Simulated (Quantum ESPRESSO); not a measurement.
# Rh(100), 5 layers against a metal electrode, stepped through the charge of the slab, part 2 of 4

Aim: how the results for Rh(100), 5 layers against a metal electrode change with the charge of the slab.

Quantum ESPRESSO 7.5; plane-wave DFT, PBE, GBRV ultrasoft pseudopotentials.

So far. Step 2 (Relaxing cell and ions of the reference):  The last row is no step: it is a fresh SCF in the final cell with a new plane-wave basis, -0 meV from the row before.

## (3) Relaxing the ions of the reference

What the set-up leaves free in this member is relaxed.

System of this step: Rh(100), 5 layers. The cell holds 5 atoms: 5 Rh. Cell: a = 2.710 Å, b = 2.710 Å, c = 22.791 Å, α = 90.0°, β = 90.0°, γ = 90.0°. It derives from Rh. Vacuum lies along c.

File ref.relax.in:

```
&control
  prefix = 'ref.relax'
  outdir = './out'
  pseudo_dir = './pseudo'
  nstep = 40
  forc_conv_thr = 0.001
  calculation = 'relax'
/
&system
  ibrav = 0
  nat = 5
  ntyp = 1
  ecutwfc = 40
  ecutrho = 200
  occupations = 'smearing'
  smearing = 'mv'
  degauss = 0.02
/
&electrons
  conv_thr = 1e-08
  mixing_beta = 0.4
  electron_maxstep = 120
  mixing_mode = 'local-TF'
/
&ions
/
ATOMIC_SPECIES
  Rh  102.9055  rh_pbe_v1.4.uspp.F.UPF
CELL_PARAMETERS angstrom
  2.70966510572117 0.00000000000000 0.00000000000000
  0.00000000000000 2.70966510572117 0.00000000000000
  0.00000000000000 0.00000000000000 22.79058426557895
ATOMIC_POSITIONS crystal
  Rh  0.000000000000 0.000000000000 0.331858407080
  Rh  0.500000000000 0.500000000000 0.415929203540
  Rh  0.000000000000 0.000000000000 0.500000000000 0 0 0
  Rh  0.500000000000 0.500000000000 0.584070796460
  Rh  0.000000000000 0.000000000000 0.668141592920
K_POINTS automatic
  12 12 1 0 0 0
```

The run is started by

```sh
OMP_NUM_THREADS=1 mpirun -n 4 pw.x -nk 4 -in ref.relax.in > ref.relax.out
```

What it wrote:

```text
[banner, memory and clock lines left out]
Program PWSCF v.7.5 starts

          URL

     Message from routine setup:
     using ibrav=0 with symmetry is DISCOURAGED, use correct ibrav instead

     G-vector sticks info

     bravais-lattice index     =            0
     lattice parameter (alat)  =       5.1205  a.u.
     unit-cell volume          =    1129.2323 (a.u.)^3
     number of atoms/cell      =            5
     number of atomic types    =            1
     number of electrons       =        75.00
     number of Kohn-Sham states=           46
     kinetic-energy cutoff     =      40.0000  Ry
     charge density cutoff     =     200.0000  Ry
     scf convergence threshold =      1.0E-08
     mixing beta               =       0.4000
     number of iterations used =            8  local-TF  mixing
     energy convergence thresh.=      1.0E-04
     force convergence thresh. =      1.0E-03
     Exchange-correlation=  SLA  PW   PBX  PBC
                           (   1   4   3   4   0   0   0)
     nstep                     =           40

     celldm(1)=   5.120525  celldm(2)=   0.000000  celldm(3)=   0.000000
     celldm(4)=   0.000000  celldm(5)=   0.000000  celldm(6)=   0.000000

     crystal axes: (cart. coord. in units of alat)
               a(1) = (   1.000000   0.000000   0.000000 )
               a(2) = (   0.000000   1.000000   0.000000 )
               a(3) = (   0.000000   0.000000   8.410849 )

     reciprocal axes: (cart. coord. in units 2 pi/alat)
               b(1) = (  1.000000  0.000000  0.000000 )
               b(2) = (  0.000000  1.000000  0.000000 )
               b(3) = (  0.000000  0.000000  0.118894 )

     PseudoPot. # 1 for Rh read from file:
     ./pseudo/rh_pbe_v1.4.uspp.F.UPF
     Pseudo is Ultrasoft + core correction, Zval = 15.0
     Generated by new atomic code, or converted to UPF format
     Using radial grid of  969 points,  7 beta functions with:
                l(1) =   0
                l(2) =   0
                l(3) =   1
                l(4) =   1
                l(5) =   2
                l(6) =   2
                l(7) =   2
     Q(r) pseudized with  8 coefficients,  rinner =    1.200   1.200   1.200
                                                       1.200   1.200

     atomic species   valence    mass     pseudopotential
     Rh               15.00   102.90550     Rh( 1.00)

     16 Sym. Ops., with inversion, found

   Cartesian axes

     site n.     atom                  positions (alat units)
         1        Rh     tau(   1) = (   0.0000000   0.0000000   2.7912110  )
         2        Rh     tau(   2) = (   0.5000000   0.5000000   3.4983178  )
         3        Rh     tau(   3) = (   0.0000000   0.0000000   4.2054245  )
         4        Rh     tau(   4) = (   0.5000000   0.5000000   4.9125313  )
         5        Rh     tau(   5) = (   0.0000000   0.0000000   5.6196381  )

     number of k points=    28  Marzari-Vanderbilt smearing, width (Ry)=  0.0200
                       cart. coord. in units 2pi/alat
        k(    1) = (   0.0000000   0.0000000   0.0000000), wk =   0.0138889
        k(    2) = (   0.0000000   0.0833333   0.0000000), wk =   0.0555556
        k(    3) = (   0.0000000   0.1666667   0.0000000), wk =   0.0555556
        k(    4) = (   0.0000000   0.2500000   0.0000000), wk =   0.0555556
        k(    5) = (   0.0000000   0.3333333   0.0000000), wk =   0.0555556
        k(    6) = (   0.0000000   0.4166667   0.0000000), wk =   0.0555556
        k(    7) = (   0.0000000  -0.5000000   0.0000000), wk =   0.0277778
        k(    8) = (   0.0833333   0.0833333   0.0000000), wk =   0.0555556
        k(    9) = (   0.0833333   0.1666667   0.0000000), wk =   0.1111111
        k(   10) = (   0.0833333   0.2500000   0.0000000), wk =   0.1111111
        k(   11) = (   0.0833333   0.3333333   0.0000000), wk =   0.1111111
        k(   12) = (   0.0833333   0.4166667   0.0000000), wk =   0.1111111
        k(   13) = (   0.0833333  -0.5000000   0.0000000), wk =   0.0555556
        k(   14) = (   0.1666667   0.1666667   0.0000000), wk =   0.0555556
        k(   15) = (   0.1666667   0.2500000   0.0000000), wk =   0.1111111
        k(   16) = (   0.1666667   0.3333333   0.0000000), wk =   0.1111111
        k(   17) = (   0.1666667   0.4166667   0.0000000), wk =   0.1111111
        k(   18) = (   0.1666667  -0.5000000   0.0000000), wk =   0.0555556
        k(   19) = (   0.2500000   0.2500000   0.0000000), wk =   0.0555556
        k(   20) = (   0.2500000   0.3333333   0.0000000), wk =   0.1111111
        k(   21) = (   0.2500000   0.4166667   0.0000000), wk =   0.1111111
        k(   22) = (   0.2500000  -0.5000000   0.0000000), wk =   0.0555556
        k(   23) = (   0.3333333   0.3333333   0.0000000), wk =   0.0555556
        k(   24) = (   0.3333333   0.4166667   0.0000000), wk =   0.1111111
        k(   25) = (   0.3333333  -0.5000000   0.0000000), wk =   0.0555556
        k(   26) = (   0.4166667   0.4166667   0.0000000), wk =   0.0555556
        k(   27) = (   0.4166667  -0.5000000   0.0000000), wk =   0.0555556
        k(   28) = (  -0.5000000  -0.5000000   0.0000000), wk =   0.0138889

     Dense  grid:    54165 G-vectors     FFT dimensions: (  24,  24, 200)

     Smooth grid:    38673 G-vectors     FFT dimensions: (  24,  24, 180)

     Initial potential from superposition of free atoms

     starting charge      72.4995, renormalised to      75.0000

     negative rho (up, down):  2.841E-01 0.000E+00
     Starting wfcs are   60 randomized atomic wfcs

     per-process dynamical memory:    62.5 Mb

     Self-consistent Calculation

     iteration #  1     ecut=    40.00 Ry     beta= 0.40
     Davidson diagonalization with overlap
     ethr =  1.00E-02,  avg # of iterations =  3.1

     negative rho (up, down):  2.933E-01 0.000E+00

     total energy              =    -855.95845957 Ry
     estimated scf accuracy    <       3.89822490 Ry

     iteration #  2     ecut=    40.00 Ry     beta= 0.40
     Davidson diagonalization with overlap
     ethr =  5.20E-03,  avg # of iterations =  1.0

     negative rho (up, down):  3.023E-01 0.000E+00

     total energy              =    -855.76459764 Ry
     estimated scf accuracy    <       0.96418383 Ry

     iteration #  3     ecut=    40.00 Ry     beta= 0.40
     Davidson diagonalization with overlap
     ethr =  1.29E-03,  avg # of iterations =  2.0

     negative rho (up, down):  3.065E-01 0.000E+00

     total energy              =    -855.81580533 Ry
     estimated scf accuracy    <       0.19795126 Ry

     iteration #  4     ecut=    40.00 Ry     beta= 0.40
[...]
0.8175   0.8936   1.0071   1.3510   1.4971   1.5057   1.6455   2.2656
     2.4549   2.5306   3.4024   3.4245   4.6496   4.6855   4.7709   4.7743
     4.9171   5.1402   5.3924   5.4105   5.5350   5.7415   6.0546   6.4642
     6.5207   8.1541   9.9609  11.6619  13.3255  13.5325

          k = 0.3333 0.4167 0.0000 (  4848 PWs)   bands (ev):

   -41.1278 -41.1162 -41.0831 -41.0269 -40.9774 -40.9234 -40.7997 -40.7695
   -40.7584 -40.4759 -40.4755 -40.4227 -40.4223 -40.1720 -40.1720   0.4116
     0.5927   0.6806   0.7400   1.0718   1.2454   1.4485   1.4716   1.9894
     2.2527   2.8414   3.7175   3.8868   4.7495   4.8084   5.0731   5.1626
     5.1880   5.4238   5.5215   5.6732   6.0892   6.1552   6.2839   6.5857
     7.8902   9.4433  11.2406  11.8691  12.7609  13.3921

          k = 0.3333-0.5000 0.0000 (  4852 PWs)   bands (ev):

   -41.1501 -41.1383 -41.0930 -41.0227 -40.9719 -40.9109 -40.7907 -40.7900
   -40.7688 -40.4944 -40.4944 -40.4226 -40.4224 -40.1721 -40.1720   0.3328
     0.5115   0.5998   0.6458   0.9711   1.1538   1.3996   1.4074   1.8948
     2.1683   2.9788   3.9118   4.0213   4.7026   4.8332   5.1850   5.2390
     5.2668   5.3971   5.5854   6.0592   6.1253   6.2883   6.4828   6.6546
     9.7331   9.9352  11.1677  11.2611  12.5694  13.3090

          k = 0.4167 0.4167 0.0000 (  4854 PWs)   bands (ev):

   -41.1406 -41.1354 -41.0995 -41.0859 -40.9441 -40.9033 -40.8350 -40.8011
   -40.7718 -40.4794 -40.4776 -40.4767 -40.4767 -40.1720 -40.1719   0.1268
     0.3099   0.4979   0.5059   0.7330   1.1903   1.2174   1.2428   1.6396
     2.5353   2.6196   4.0417   4.2237   4.9870   5.1565   5.4788   5.7294
     5.8014   5.8334   5.9032   6.0597   6.2751   6.3558   6.6665   6.7953
     8.6586  10.5154  11.2972  12.5257  13.0384  14.1234

          k = 0.4167-0.5000 0.0000 (  4852 PWs)   bands (ev):

   -41.1596 -41.1438 -41.1162 -41.0850 -40.9278 -40.8945 -40.8381 -40.8232
   -40.7780 -40.4978 -40.4966 -40.4790 -40.4777 -40.1720 -40.1720   0.0247
     0.2096   0.4176   0.4355   0.6123   1.0832   1.1553   1.2052   1.5169
     2.4825   2.7119   4.2556   4.2813   4.9773   5.2106   5.6180   5.8548
     5.8984   5.9147   6.0613   6.3818   6.4722   6.5110   6.8243   6.9489
     9.9666  10.0401  11.8422  11.8534  13.9631  14.0960

          k =-0.5000-0.5000 0.0000 (  4824 PWs)   bands (ev):

   -41.1647 -41.1647 -41.1081 -41.1081 -40.8902 -40.8877 -40.8542 -40.8542
   -40.7815 -40.4993 -40.4993 -40.4972 -40.4972 -40.1720 -40.1719  -0.0847
     0.1030   0.3582   0.3582   0.4802   0.9646   1.1437   1.1437   1.3715
     2.6154   2.6154   4.4064   4.4064   4.9594   5.2791   5.7297   6.0098
     6.0098   6.0362   6.1841   6.6674   6.6686   6.8262   7.1662   7.1665
    10.0244  10.0244  12.1092  12.1092  14.6766  14.6766

     the Fermi energy is     5.7833 ev

!    total energy              =    -855.84196822 Ry
     estimated scf accuracy    <          4.9E-11 Ry
     smearing contrib. (-TS)   =       0.00104291 Ry
     internal energy E=F+TS    =    -855.84301113 Ry

     The total energy is F=E-TS. E is the sum of the following terms:
     one-electron contribution =   -6802.69238841 Ry
     hartree contribution      =    3427.23776535 Ry
     xc contribution           =    -149.50780885 Ry
     ewald contribution        =    2669.11942078 Ry

     convergence has been achieved in  12 iterations

     negative rho (up, down):  2.930E-01 0.000E+00

     Forces acting on atoms (cartesian axes, Ry/au):

     atom    1 type  1   force =     0.00000000    0.00000000    0.00263651
     atom    2 type  1   force =     0.00000000    0.00000000    0.00419551
     atom    3 type  1   force =     0.00000000    0.00000000    0.00000000
     atom    4 type  1   force =     0.00000000    0.00000000   -0.00419551
     atom    5 type  1   force =     0.00000000    0.00000000   -0.00263651

     Total force =     0.007008     Total SCF correction =     0.000017
     Energy error            =      6.5E-05 Ry
     Gradient error          =      4.2E-03 Ry/Bohr

     number of scf cycles    =   6
     number of bfgs steps    =   5

     energy             old  =    -855.8419034781 Ry
     energy             new  =    -855.8419682215 Ry

     CASE: energy            _new < energy            _old

     new trust radius        =       0.0072188703 bohr
     new conv_thr            =            1.0E-10 Ry

ATOMIC_POSITIONS (crystal)
Rh               0.0000000000        0.0000000000        0.3342734648
Rh               0.5000000000        0.5000000000        0.4146597426
Rh               0.0000000000        0.0000000000        0.5000000000    0   0   0
Rh               0.5000000000        0.5000000000        0.5853402574
Rh               0.0000000000        0.0000000000        0.6657265352

     XML data file
     NEW-OLD atomic charge density approx. for the potential

     negative rho (up, down):  2.940E-01 0.000E+00

     per-process dynamical memory:    78.9 Mb

     Self-consistent Calculation

     iteration #  1     ecut=    40.00 Ry     beta= 0.40
     Davidson diagonalization with overlap
     ethr =  1.00E-06,  avg # of iterations =  5.1

     negative rho (up, down):  2.940E-01 0.000E+00

     total energy              =    -855.84165971 Ry
     estimated scf accuracy    <       0.01039444 Ry

     iteration #  2     ecut=    40.00 Ry     beta= 0.40
     Davidson diagonalization with overlap
     ethr =  1.39E-05,  avg # of iterations =  1.0

     negative rho (up, down):  2.940E-01 0.000E+00

     total energy              =    -855.84193874 Ry
     estimated scf accuracy    <       0.00354289 Ry

     iteration #  3     ecut=    40.00 Ry     beta= 0.40
     Davidson diagonalization with overlap
     ethr =  4.72E-06,  avg # of iterations =  1.0

     negative rho (up, down):  2.940E-01 0.000E+00

     total energy              =    -855.84204235 Ry
     estimated scf accuracy    <       0.00035864 Ry

     iteration #  4     ecut=    40.00 Ry     beta= 0.40
     Davidson diagonalization with overlap
     ethr =  4.78E-07,  avg # of iterations =  1.0

     negative rho (up, down):  2.940E-01 0.000E+00

     total energy              =    -855.84204824 Ry
     estimated scf accuracy    <       0.00004135 Ry

     iteration #  5     ecut=    40.00 Ry     beta= 0.40
     Davidson diagonalization with overlap
     ethr =  5.51E-08,  avg # of iterations =  1.0

     negative rho (up, down):  2.940E-01 0.000E+00

     total energy              =    -855.84204894 Ry
     estimated scf accuracy    <       0.00000241 Ry

     iteration #  6     ecut=    40.00 Ry     beta= 0.40
     Davidson diagonalization with overlap
     ethr =  3.21E-09,  avg # of iterations =  1.7

     negative rho (up, down):  2.940E-01 0.000E+00

     total energy              =    -855.84204872 Ry
     estimated scf accuracy    <       0.00000142 Ry

     iteration #  7     ecut=    40.00 Ry     beta= 0.40
     Davidson diagonalization with overlap
     ethr =  1.89E-09,  avg # of iterations =  2.0

     negative rho (up, down):  2.940E-01 0.000E+00

     total energy              =    -855.84204882 Ry
     estimated scf accuracy    <       0.00000133 Ry

     iteration #  8     ecut=    40.00 Ry     beta= 0.40
     Davidson diagonalization with overlap
     ethr =  1.78E-09,  avg # of iterations =  1.1

     negative rho (up, down):  2.940E-01 0.000E+00

     total energy              =    -855.84204882 Ry
     estimated scf accuracy    <       0.00000020 Ry

     iteration #  9     ecut=    40.00 Ry     beta= 0.40
     Davidson diagonalization with overlap
     ethr =  2.66E-10,  avg # of iterations =  2.0

     negative rho (up, down):  2.941E-01 0.000E+00

     total energy              =    -855.84204880 Ry
     estimated scf accuracy    <       0.00000010 Ry

     iteration # 10     ecut=    40.00 Ry     beta= 0.40
     Davidson diagonalization with overlap
     ethr =  1.27E-10,  avg # of iterations =  1.4

     negative rho (up, down):  2.941E-01 0.000E+00

     total energy              =    -855.84204880 Ry
     estimated scf accuracy    <          9.7E-09
```

Run time: 7 min. Hardware: 4 MPI ranks of Arm Neoverse V1, shared host; peak memory 0.65 GiB; 28 min of CPU time.

Relaxation path:

```
step  energy less that of the first step (eV)  largest force (eV/Å)
   1                                   0.0000                0.6348
   2                                  -0.0281                0.4818
   3                                  -0.0461                0.3065
   4                                  -0.0537                0.1395
   5                                  -0.0546                0.1216
   6                                  -0.0555                0.1079
   7                                  -0.0566                0.0917
   8                                  -0.0579                0.0675
   9                                  -0.0591                0.0302
  10                                  -0.0594                0.0010
```

The atoms that moved most (Å):

```
atom     dx     dy      dz  length
 Rh1  0.000  0.000   0.077   0.077
 Rh5  0.000  0.000  -0.077   0.077
 Rh4  0.000  0.000   0.012   0.012
 Rh2  0.000  0.000  -0.012   0.012
```

The relaxation lowers the energy by 12 meV an atom. On the free atoms the largest force ends at 0.001 eV/Å.

Read from the output:

* free energy: -11644.3271 eV
* Fermi energy: 5.787 eV

[end of part 2 of 4]

[Logs are printed without paths, hosts, clocks, repeated set-up lines and the standing remarks that a program may print on its own settings, such as how far it seeks lower states.]

[Hosts, paths, dates, database ids (printed as entryN), source tags and the programs' standing remarks are cut or masked in the printed files.]

[Maps of the electrostatic potential energy from the unnamed code leave out the sawtooth potential of an applied field or a dipole correction, so their vacuum need not be flat; planar profiles and work functions include it.]
